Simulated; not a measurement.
## Structural relaxation of random alloy of the zinc-blende GaP-GaAs line, x = 0.375 (64 atoms)

Aim: bring random alloy of the zinc-blende GaP-GaAs line, x = 0.375 (64 atoms) to a nearby minimum of the energy and see what moves.

Method: Kohn-Sham DFT, PBE, PAW (set soft_2), plane waves.

## 1. Set-up

The cell holds 64 atoms: 32 Ga, 20 P and 12 As. Its edges and angles: a = 11.200 Å, b = 11.200 Å, c = 11.200 Å, α = 90.0°, β = 90.0°, γ = 90.0°. It derives from GaP (zinc-blende GaP-GaAs) and GaAs, repeated 2×2×2. Zinc-blende GaP-GaAs: 64 atoms, 12 of 32 P sites given to As at random, cell and internal coordinates interpolated linearly between the end members (Vegard's rule); not relaxed, displaced by a Gaussian of 0.02 Å. Lattice constants are starting values near those of PBE.

Limits known from the start: The host structure and its lattice constant were typed by rule, without a check against the phase diagram. Only the Γ point is sampled in the main run, in a cell whose shortest periodic width is 11 Å.

## 2. Single point at the start

A single point comes first, to see the forces before anything moves.

Input file input.yaml:

```yaml
crystal:
  lattice:
    - [11.2, 0.0, 0.0]
    - [0.0, 11.2, 0.0]
    - [0.0, 0.0, 11.2]
  atoms:
    - { symbol: Ga, position: [0.99926, 0.9999, 0.99619] }
    - { symbol: P, position: [0.12793, 0.1218, 0.1235] }
    - { symbol: Ga, position: [0.0009, 0.24778, 0.24811] }
    - { symbol: As, position: [0.12338, 0.37598, 0.37909] }
    - { symbol: Ga, position: [0.25007, 0.998, 0.25096] }
    - { symbol: As, position: [0.37394, 0.12497, 0.3771] }
    - { symbol: Ga, position: [0.24866, 0.25002, 0.99843] }
    - { symbol: As, position: [0.37472, 0.37546, 0.12323] }
    - { symbol: Ga, position: [0.99939, 0.99958, 0.49886] }
    - { symbol: As, position: [0.12288, 0.12246, 0.62473] }
    - { symbol: Ga, position: [0.99952, 0.25398, 0.74565] }
    - { symbol: P, position: [0.1252, 0.37566, 0.87743] }
    - { symbol: Ga, position: [0.2509, 0.99849, 0.75] }
    - { symbol: As, position: [0.37597, 0.12444, 0.87638] }
    - { symbol: Ga, position: [0.24666, 0.25309, 0.50262] }
    - { symbol: P, position: [0.3744, 0.37609, 0.62509] }
    - { symbol: Ga, position: [0.99852, 0.50016, 0.00179] }
    - { symbol: P, position: [0.12432, 0.62433, 0.12487] }
    - { symbol: Ga, position: [0.00077, 0.75228, 0.24887] }
    - { symbol: P, position: [0.12591, 0.87539, 0.37168] }
    - { symbol: Ga, position: [0.24925, 0.49976, 0.24993] }
    - { symbol: P, position: [0.37558, 0.62136, 0.37508] }
    - { symbol: Ga, position: [0.24879, 0.74743, 0.00094] }
    - { symbol: As, position: [0.37631, 0.87383, 0.1265] }
    - { symbol: Ga, position: [0.99932, 0.50012, 0.49804] }
    - { symbol: P, position: [0.12783, 0.62025, 0.62484] }
    - { symbol: Ga, position: [0.00124, 0.74637, 0.74966] }
    - { symbol: P, position: [0.12486, 0.87647, 0.87723] }
    - { symbol: Ga, position: [0.24928, 0.49753, 0.75244] }
    - { symbol: As, position: [0.37717, 0.62417, 0.87563] }
    - { symbol: Ga, position: [0.25068, 0.75101, 0.50036] }
    - { symbol: As, position: [0.37751, 0.8719, 0.62686] }
    - { symbol: Ga, position: [0.50068, 0.99961, 0.0021] }
    - { symbol: P, position: [0.62081, 0.12707, 0.12569] }
    - { symbol: Ga, position: [0.49798, 0.25077, 0.24946] }
    - { symbol: P, position: [0.62962, 0.37828, 0.37579] }
    - { symbol: Ga, position: [0.74872, 0.99896, 0.24942] }
    - { symbol: As, position: [0.874, 0.12339, 0.37394] }
    - { symbol: Ga, position: [0.74951, 0.24908, 0.99875] }
    - { symbol: P, position: [0.87334, 0.37955, 0.12237] }
    - { symbol: Ga, position: [0.49818, 0.00077, 0.49942] }
    - { symbol: P, position: [0.62576, 0.12643, 0.62725] }
    - { symbol: Ga, position: [0.50134, 0.24823, 0.75198] }
    - { symbol: P, position: [0.62185, 0.3748, 0.87411] }
    - { symbol: Ga, position: [0.74811, 0.00106, 0.74967] }
    - { symbol: As, position: [0.87682, 0.12235, 0.87651] }
    - { symbol: Ga, position: [0.75089, 0.25023, 0.49747] }
    - { symbol: As, position: [0.87455, 0.37224, 0.62128] }
    - { symbol: Ga, position: [0.50586, 0.50173, 0.0032] }
    - { symbol: P, position: [0.62423, 0.62624, 0.12625] }
    - { symbol: Ga, position: [0.50107, 0.75001, 0.24959] }
    - { symbol: P, position: [0.6213, 0.87609, 0.37576] }
    - { symbol: Ga, position: [0.752, 0.49951, 0.25311] }
    - { symbol: P, position: [0.8742, 0.62276, 0.37668] }
    - { symbol: Ga, position: [0.74916, 0.74776, 0.00022] }
    - { symbol: P, position: [0.87635, 0.87543, 0.12589] }
    - { symbol: Ga, position: [0.50734, 0.50147, 0.50274] }
    - { symbol: As, position: [0.62145, 0.62565, 0.62638] }
    - { symbol: Ga, position: [0.49935, 0.74844, 0.75071] }
    - { symbol: P, position: [0.62444, 0.87394, 0.87705] }
    - { symbol: Ga, position: [0.75238, 0.50054, 0.74919] }
    - { symbol: P, position: [0.87592, 0.62648, 0.87613] }
    - { symbol: Ga, position: [0.7474, 0.7494, 0.50064] }
    - { symbol: P, position: [0.87611, 0.87672, 0.62635] }
kpoints:
  mp_grid: { grid: [1, 1, 1] }
hamiltonian:
  xc: pbe
scf:
  occupations: { method: fermi_dirac, width: 0.025 }
output:
  forces: true
```

On the command line:

```
> dft run input.yaml --threads 4 --pin off --max-ram 8192MiB --backend cpu --events-out ev --progress --plain --runs-dir out
```

Numbers of over 12 decimals in the logs are rounded to 6 here.

The program printed:

```text
Engine: dft, x86_64-unknown-linux-gnu
Pseudopotentials: kind: paw
Pseudopotential: Ga, paw, valence charge 13, recommended cutoff 420 eV (normal), Ga.paw
Pseudopotential: P, paw, valence charge 5, recommended cutoff 420 eV (normal), P.paw
Pseudopotential: As, paw, valence charge 15, recommended cutoff 420 eV (normal), As.paw
[... 5 lines on functional and potentials left out ...]
Crystal: 64 atoms, lattice volume = 1404.928 Å³
Basis set: ecut = 420 eV, 27609 PW (Γ), exchange–correlation on 150×150×150 points (8 copies of the dense FFT grid, shifted against one another)
Bands: 412, of which v1, the nominal top of the filled ones, is band 348 counted from 1 (347 counted from 0)
Symmetry: 1 space group operations
Space group: P1 (ITA 1), of the structure as read, at distance tolerance 1.1e-4 Å
k-points: 1
[... 7 lines on functional and potentials left out ...]
Initial density: superposition of atomic densities (neutral atoms: chi_scale 0, normalization atom), corrected by the library's trained network
Initial wavefunctions: pseudopotential atomic-orbital guess
Functional: x = pbe(κ = 0.804, μ = 0.219515), c = pbe(β = 0.066725)
SCF iter   1: F=—  HF=-194462.669569 eV  |F-HF|=—  |Δ(HF+E_count)|=         —  Δρ=1.79e-3  dr2=3.34e-2  ethr=1.77e-3  ⟨swp⟩=7.0  Hψ=1533  notcnv=0  defer=17
preconditioner: auto → Resta (q_TF=auto, 2.427 Å⁻¹)  ε∞=4.0  [insulator: Δε(μ)=0.973 eV  Ē_g=13.795 eV  σ=0.025 eV  W_gap=1.00  n_scr=340 (ndim 8)  ℏωp=23.8 eV  f_vac=0.042  D(μ)=0.00/eV (n_scr^D=0)  ε∞_Penn≈4.0]
SCF iter   2: F=—  HF=-194462.614708 eV  |F-HF|=—  |Δ(HF+E_count)|=   5.49e-2  Δρ=7.16e-4  dr2=8.15e-3  ethr=4.80e-6  ⟨swp⟩=3.0  Hψ=880  notcnv=0  defer=53
SCF iter   3: F=—  HF=-194462.615355 eV  |F-HF|=—  |Δ(HF+E_count)|=   6.47e-4  Δρ=4.88e-4  dr2=1.78e-3  ethr=1.17e-6  ⟨swp⟩=2.0  Hψ=706  notcnv=0  defer=44
automatic band count: iteration 3 solves 403 bands in place of 412: the levels show a gap, and the empty bands left out lie too high to hold charge; the band table lists the bands solved (type scf.n_extra_bands for more)
SCF iter   4: F=—  HF=-194462.613992 eV  |F-HF|=—  |Δ(HF+E_count)|=   1.36e-3  Δρ=1.51e-4  dr2=2.52e-4  ethr=2.55e-7  ⟨swp⟩=2.0  Hψ=641  notcnv=0  defer=44
SCF iter   5: F=—  HF=-194462.614038 eV  |F-HF|=—  |Δ(HF+E_count)|=   4.63e-5  Δρ=4.05e-5  dr2=2.32e-5  ethr=3.62e-8  ⟨swp⟩=2.0  Hψ=701  notcnv=0  defer=44
SCF iter   6: F=—  HF=-194462.613294 eV  |F-HF|=—  |Δ(HF+E_count)|=   7.44e-4  Δρ=2.60e-5  dr2=6.77e-6  ethr=3.33e-9  ⟨swp⟩=3.0  Hψ=704  notcnv=0  defer=44
SCF iter   7: F=—  HF=-194462.613295 eV  |F-HF|=—  |Δ(HF+E_count)|=   1.19e-6  Δρ=8.87e-6  dr2=8.48e-7  ethr=9.73e-10  ⟨swp⟩=2.0  Hψ=641  notcnv=0  defer=44
SCF iter   8: F=—  HF=-194462.613296 eV  |F-HF|=—  |Δ(HF+E_count)|=   1.10e-6  Δρ=2.09e-6  dr2=1.18e-7  ethr=1.22e-10  ⟨swp⟩=2.0  Hψ=701  notcnv=0  defer=44
SCF iter   9: F=-194462.613296 eV  HF=-194462.613296 eV  |F-HF|=7.68e-9  |Δ(HF+E_count)|=   5.59e-9  Δρ=8.84e-7  dr2=1.02e-8  ethr=1.44e-11  ⟨swp⟩=4.0  Hψ=1390  notcnv=0
SCF 1 converged in 9 iterations: F = -194462.613296 eV  dr2 = 1.02e-8
  greatest PAW one-centre occupation: 0.999 electrons in one spin orbital (limit 2), on the As atom at site 57 (counted from 0), in its partial waves of l = 2
SCF converged after 9 iterations
Free energy (F): -194462.613296 eV
Harris-Foulkes:  -194462.613296 eV  (|F-HF|=7.68e-9)
Internal energy: -194462.613296 eV  (E = F + TS)
E sigma→0 (E₀):  -194462.613296 eV
Entropy (-TS):   -0.000000 eV (-0.000 meV/atom)
Fermi energy:    7.594820 eV
--- Per-component energies (eV) ---
  E_band       = -5228.104471
  E_kinetic    = 6337.142425
  E_local      = -97710.952960  (includes V_loc(G=0)·N_el)
  E_nonlocal   = 6238.360633
  E_hartree    = 47246.463139
  E_xc         = -4376.853257
  E_vxc        = -4004.506228  (∫ρ·V_xc dr)
  E_paw        = -97084.606450  (= ΣΔE_a)
  E_vpaw       = -10581.067647  (= ΣTr[D̂ρ^β])
  E_aug_tail   = -0.003443  (compensation charges beyond the density's cutoff)
  E_ewald      = -55112.163383
  E_smearing   = -0.000000  (= −TS)
  E_closure    = 0.000000  (closes the sum)
  Σ components = -194462.613296   (vs F -194462.613296, Δ=0.00e0)
--- Forces (eV/Å), atoms counted from 1 ---
  atom   1  Ga     0.60014758    -0.53896444     0.91624549
  atom   2  P     -0.29817588     0.18637318     0.02160134
  atom   3  Ga     0.02045781     0.22187147    -0.69871475
  atom   4  As     0.03122119    -0.13006775    -0.79889062
  atom   5  Ga    -0.43343757     0.17722753    -0.12660059
  atom   6  As    -0.18989605     0.31849994    -0.07055985
  atom   7  Ga    -0.50628624    -0.09978572     0.14402852
  atom   8  As    -0.01073481     0.10736360     0.05411044
  atom   9  Ga    -0.00815457    -0.83212434    -0.06905782
  atom  10  As     0.24286010     0.17861596     0.13041741
  atom  11  Ga     0.45135377    -0.15466424     0.91388634
  atom  12  P     -0.30925627    -0.05343518    -0.22576230
  atom  13  Ga    -0.33689673    -0.27628018     0.40963852
  atom  14  As    -0.11276587    -0.09788817    -0.12518332
[...]
atom  63  Ga     0.50920970     0.54313342    -0.31452808
  atom  64  P     -0.16166522    -0.36195673    -0.16306035
  max |Σ_I F_I| component: 2.20e-6 eV/Å
```

Wall time 55 s (4 threads of Intel Xeon at 2.50GHz (Skylake/Cascade Lake), shared host); peak memory 1.9 GiB.

In the SCF lines HF is the Harris–Foulkes energy and dr2 the Hartree energy of the density residual, in eV; the loop may stop once dr2 is under the threshold and the program's other checks hold. Hψ counts applications of the Hamiltonian.

The run gave:

- free energy: -194462.6133 eV
- free energy per atom: -3038.4783 eV/atom
- SCF cycles: 9
- r.m.s. force component: 0.3629 eV/Å
- longest force: 1.587 eV/Å
- Fermi energy: 7.595 eV

The r.m.s. force component of 0.36 eV/Å sets the starting point.

Length of the force by element:

```
element  coordination  atoms  mean length of the force (eV/Å)  spread  least   most
     As           all     12                            0.451   0.259  0.121  0.862
     Ga           all     32                            0.694   0.275  0.273   1.59
      P           all     20                            0.437   0.135  0.156  0.660
```

## 3. Cell and atoms relaxed

Cell and atoms are freed together, to release stress as well as forces.

input.yaml: that of step 2 with these lines changed.

```diff
@@ -15 +15,5 @@
   forces: true
+relax:
+  f_tol: 0.04
+  max_steps: 150
+  cell: {}
```

The program printed:

```text
[...]
Crystal: 64 atoms, lattice volume = 1404.928 Å³
Basis set: ecut = 420 eV, 27609 PW (Γ), exchange–correlation on 150×150×150 points (8 copies of the dense FFT grid, shifted against one another)
Bands: 418, of which v1, the nominal top of the filled ones, is band 348 counted from 1 (347 counted from 0)
Symmetry: 1 space group operations
[...]
k-points: 1
[...]
SCF iter   1: F=—  HF=-194462.668465 eV  |F-HF|=—  |Δ(HF+E_count)|=         —  Δρ=1.80e-3  dr2=3.37e-2  ethr=1.77e-3  ⟨swp⟩=8.0  Hψ=1824  notcnv=0  defer=8
[...]
SCF iter   9: F=-194462.613296 eV  HF=-194462.613296 eV  |F-HF|=8.29e-9  |Δ(HF+E_count)|=   1.75e-9  Δρ=8.69e-7  dr2=9.66e-9  ethr=1.44e-11  ⟨swp⟩=4.0  Hψ=1406  notcnv=0
SCF 1 converged in 9 iterations: F = -194462.613296 eV  dr2 = 9.66e-9
[...]
relax step   1: F+E_penalty+E_count = -194462.61329641 eV  Δ(F+E_penalty+E_count) = +0.000e0 eV  max|allowed force component| = 1.184e0 eV/Å  Δτ_max = 0.0000 Å  P = +0.249 GPa  Ω = 1404.928 Å³  (9 SCF iters, dr2 threshold 1.00e-7 eV, accepted)
[...]
relax step   2: F+E_penalty+E_count = -194463.63113193 eV  Δ(F+E_penalty+E_count) = -1.018e0 eV  max|allowed force component| = 3.307e-1 eV/Å  Δτ_max = 0.1024 Å  P = -0.046 GPa  Ω = 1406.093 Å³  energy of the carried Pulay correction = -2.399e-4 eV  (7 SCF iters, dr2 threshold 6.40e-6 eV, accepted)
[...]
relax step   3: F+E_penalty+E_count = -194463.69259213 eV  Δ(F+E_penalty+E_count) = -6.146e-2 eV  max|allowed force component| = 1.996e-2 eV/Å  Δτ_max = 0.0398 Å  P = -0.014 GPa  Ω = 1405.371 Å³  energy of the carried Pulay correction = -9.128e-5 eV  (5 SCF iters, dr2 threshold 6.40e-6 eV, accepted)
[...]
relax step   4: F+E_penalty+E_count = -194463.69259683 eV  Δ(F+E_penalty+E_count) = -4.694e-6 eV  max|allowed force component| = 2.000e-2 eV/Å  Δτ_max = 0.0000 Å  P = -0.014 GPa  Ω = 1405.371 Å³  stress off target by 3.96e-2 GPa  SCF on the basis re-selected at this cell (its energy is not comparable with the rows above)  (7 SCF iters)
basis re-selected at this cell: Δ(F+E_penalty+E_count) = -4.694e-6 eV, ΔP = +0.000 GPa vs the last step (what re-selecting the basis moved, of the pressure what is left beyond the Pulay correction that the steps carried, after the strain that the cell walked since its last selection, [...]
SCF converged after 7 iterations
Free energy (F): -194463.692597 eV
[...]
Internal energy: -194463.692597 eV  (E = F + TS)
E sigma→0 (E₀):  -194463.692597 eV
Entropy (-TS):   -0.000000 eV (-0.000 meV/atom)
Fermi energy:    7.593670 eV
[...]
--- Forces (eV/Å), atoms counted from 1 ---
  atom   1  Ga    -0.00614944    -0.00135557     0.00264031
  atom   2  P     -0.00969209    -0.00044477     0.00194104
  atom   3  Ga    -0.00340845     0.00088050    -0.00901275
  atom   4  As    -0.00150393     0.00161952    -0.00365940
  atom   5  Ga    -0.00102102    -0.00029909     0.00137513
  atom   6  As    -0.00306052    -0.01174267    -0.01578789
  atom   7  Ga    -0.00270462     0.00724507    -0.00097962
  atom   8  As     0.00058198     0.00491226    -0.00326747
  atom   9  Ga    -0.00412114    -0.00811833    -0.00085926
  atom  10  As    -0.00786434     0.00413325    -0.00033251
  atom  11  Ga     0.00768535    -0.00104952     0.00045432
  atom  12  P      0.00817507    -0.00568341    -0.00248313
  atom  13  Ga    -0.00107370     0.00241884    -0.00498314
  atom  14  As     0.00481571    -0.00466241     0.00370213
[...]
atom  63  Ga    -0.00096131    -0.00186936     0.00239748
  atom  64  P     -0.00223579     0.00323825    -0.00283719
  max |Σ_I F_I| component: 9.87e-7 eV/Å
--- Stress (GPa, compression-positive) ---
       -0.016894       0.025812      -0.006935
        0.025812      -0.008051      -0.000933
       -0.006935      -0.000933      -0.015956
  P = ⅓ Tr σ = -0.0136 GPa (-0.136 kbar)
--- Relaxed structure (3 steps of the walk, 3 accepted, 1 SCFs on fresh bases) ---
  F+E_penalty+E_count = -194463.69259683 eV   max|allowed force component| = 2.000e-2 eV/Å   (the final SCF, on the basis selected at the relaxed cell)
  cell:  # Å, volume = 1405.3712 Å³
    - [11.203205, -0.00193865, 0.00107345]
    - [-0.00193865, 11.199731, 0.000417008]
    - [0.00107345, 0.000417008, 11.200598]
  atoms:
    - { symbol: Ga, position: [1.000838, 0.995482, 1.003495] }
    - { symbol: P, position: [0.122824, 0.123646, 0.124315] }
    - { symbol: Ga, position: [-0.00129413, 0.250243, 0.244120] }
    - { symbol: As, position: [0.124804, 0.377778, 0.374153] }
[...]
- { symbol: P, position: [0.874973, 0.872492, 0.625225] }
```

Elapsed: 3.8 min, on 4 threads; peak memory 1.9 GiB.

Relaxation path:

```
step  energy less that of the first step (eV)  largest force component (eV/Å)  pressure (GPa)  volume (Å³)
   1                                   0.0000                          1.1841            0.25      1404.93
   2                                  -1.0178                          0.3307           -0.05      1406.09
   3                                  -1.0793                          0.0200           -0.01      1405.37
  4*                                  -1.0793                          0.0200           -0.01      1405.37
```

Relaxation steps marked * repeat the geometry before them on a plane-wave basis chosen anew for their cell, so energy and pressure can jump there.

```
     cell as run  before   after  change
           a (Å)  11.200  11.203  +0.0 %
           b (Å)  11.200  11.200  -0.0 %
           c (Å)  11.200  11.201  +0.0 %
           β (°)   90.00   89.99  -0.0 %
           γ (°)   90.00   90.02  +0.0 %
volume (Å³/atom)   21.95   21.96  +0.0 %
```

The atoms that moved most (Å, as changes of fractional coordinates times the final cell):

```
atom      dx      dy      dz  length
Ga57  -0.118  -0.043  -0.066   0.142
 Ga1   0.018  -0.049   0.082   0.097
Ga11   0.023  -0.014   0.093   0.097
Ga61  -0.019   0.006   0.092   0.094
Ga41   0.090  -0.022   0.002   0.093
Ga35   0.091  -0.015  -0.002   0.092
Ga63   0.071   0.029  -0.046   0.090
Ga21   0.013   0.086  -0.014   0.088
```

The relaxation changed the energy by -16.9 meV/atom, and atoms moved by 0.062 Å r.m.s., 0.14 Å at most.

## 4. Local order after relaxation

Bonds before and after, by the cutoffs listed below:

```
 pair  bonds before  bonds after  mean before (Å)  mean after (Å)  spread before (Å)  spread after (Å)
 Ga-P            80           80            2.426           2.402              0.029             0.008
Ga-As            48           48            2.424           2.465              0.028             0.008
```

Density 4.43 g/cm³, 21.96 Å³ an atom.

Pair distribution functions g(r), in bins of 0.2 Å:

```
r (Å)  total  Ga-Ga  Ga-P  Ga-As    P-P   P-As  As-As
 2.30   1.84   0.00  5.90   0.00   0.00   0.00   0.00
 2.50   4.09   0.00  6.25  11.40   0.00   0.00   0.00
 2.70   0.00   0.00  0.00   0.00   0.00   0.00   0.00
 2.90   0.00   0.00  0.00   0.00   0.00   0.00   0.00
 3.10   0.00   0.00  0.00   0.00   0.00   0.00   0.00
 3.30   0.00   0.00  0.00   0.00   0.00   0.00   0.00
 3.50   0.00   0.00  0.00   0.00   0.00   0.00   0.00
 3.70   0.00   0.00  0.00   0.00   0.00   0.00   0.00
 3.90   5.53   9.53  0.00   0.00  13.09  12.75  10.35
 4.10   1.16   3.81  0.00   0.00   0.00   1.15   1.92
 4.30   0.00   0.00  0.00   0.00   0.00   0.00   0.00
 4.50   0.86   0.00  1.80   1.60   0.00   0.00   0.00
 4.70   4.00   0.00  7.94   8.12   0.00   0.00   0.00
 4.90   0.00   0.00  0.00   0.00   0.00   0.00   0.00
 5.10   0.00   0.00  0.00   0.00   0.00   0.00   0.00
 5.30   0.00   0.00  0.00   0.00   0.00   0.00   0.00
 5.50   0.84   1.70  0.00   0.00   1.72   1.57   1.75
 5.70   0.83   1.65  0.00   0.00   1.67   1.69   1.72
 5.90   0.00   0.00  0.00   0.00   0.00   0.00   0.00
 6.10   2.80   0.00  5.61   5.62   0.00   0.00   0.00
 6.30   0.01   0.00  0.02   0.00   0.00   0.00   0.00
 6.50   0.00   0.00  0.00   0.00   0.00   0.00   0.00
 6.70   0.38   1.28  0.00   0.00   0.49   0.05   0.00
 6.90   4.08   7.61  0.00   0.00   8.06   9.43   7.92
 7.10   0.15   0.00  0.37   0.17   0.00   0.00   0.00
 7.30   2.49   0.00  4.91   5.12   0.00   0.00   0.00
 7.50   0.00   0.00  0.00   0.00   0.00   0.00   0.00
 7.70   0.02   0.07  0.00   0.00   0.00   0.00   0.00
```

Bonds by pair of elements; cutoffs follow the first minimum of g(r), held within bounds set by covalent radii, and pairs that aren't listed don't count as bonded:

```
pair A-B  cutoff (Å)  bonds  mean length (Å)  spread (Å)  shortest (Å)  B about A  A about B
    Ga-P        2.83     80             2.40       0.008          2.38        2.5          4
   Ga-As        2.88     48             2.46       0.008          2.45        1.5          4
```

How many atoms have how many bonded neighbours:

```
element  mean   4
     As     4  12
     Ga     4  32
      P     4  20
```

Bond angles, per cent of each kind in bins of 5°:

```
angle (°)  Ga-P-Ga  As-Ga-P  P-Ga-P  Ga-As-Ga  As-Ga-As
  105–110     70.8     77.7    41.1      56.9     100.0
  110–115     29.2     22.3    58.9      43.1       0.0
```

Bond angles (no mean is given where the spread exceeds 20°):

```
   angle  count  mean (°)  spread (°)
 Ga-P-Ga    120       110           1
 As-Ga-P     94       109           1
  P-Ga-P     73       110           1
Ga-As-Ga     72       110         1.2
As-Ga-As     25       108         0.8
```

Rings of the network by King's shortest-path rule, up to 12 atoms, one path for each pair of neighbours; H, halogens, alkali and alkaline-earth atoms are left out, and the last column divides by all other atoms, bonded or not:

```
ring size (atoms)  rings  per network atom
                6    128                 2
```

First main peaks of g(r), for some of the pairs, lie near 3.96 Å (Ga-Ga), 2.40 Å (Ga-P), 2.47 Å (Ga-As), 3.95 Å (P-P), 3.97 Å (P-As) and 3.98 Å (As-As). By these cutoffs all As atoms have 4, all Ga atoms have 4 and all P atoms have 4 bonded neighbours. The Ga-P-Ga angle averages 110° with a spread of 1.0°. All rings counted have 6 atoms.

(Continued in part 2 of 3.)

[Logs are printed without paths, hosts, clocks, repeated set-up lines and the standing remarks that a program may print on its own settings, such as how far it seeks lower states.]

[Hosts, paths, dates, database ids (printed as entryN), source tags and the programs' standing remarks are cut or masked in the printed files.]
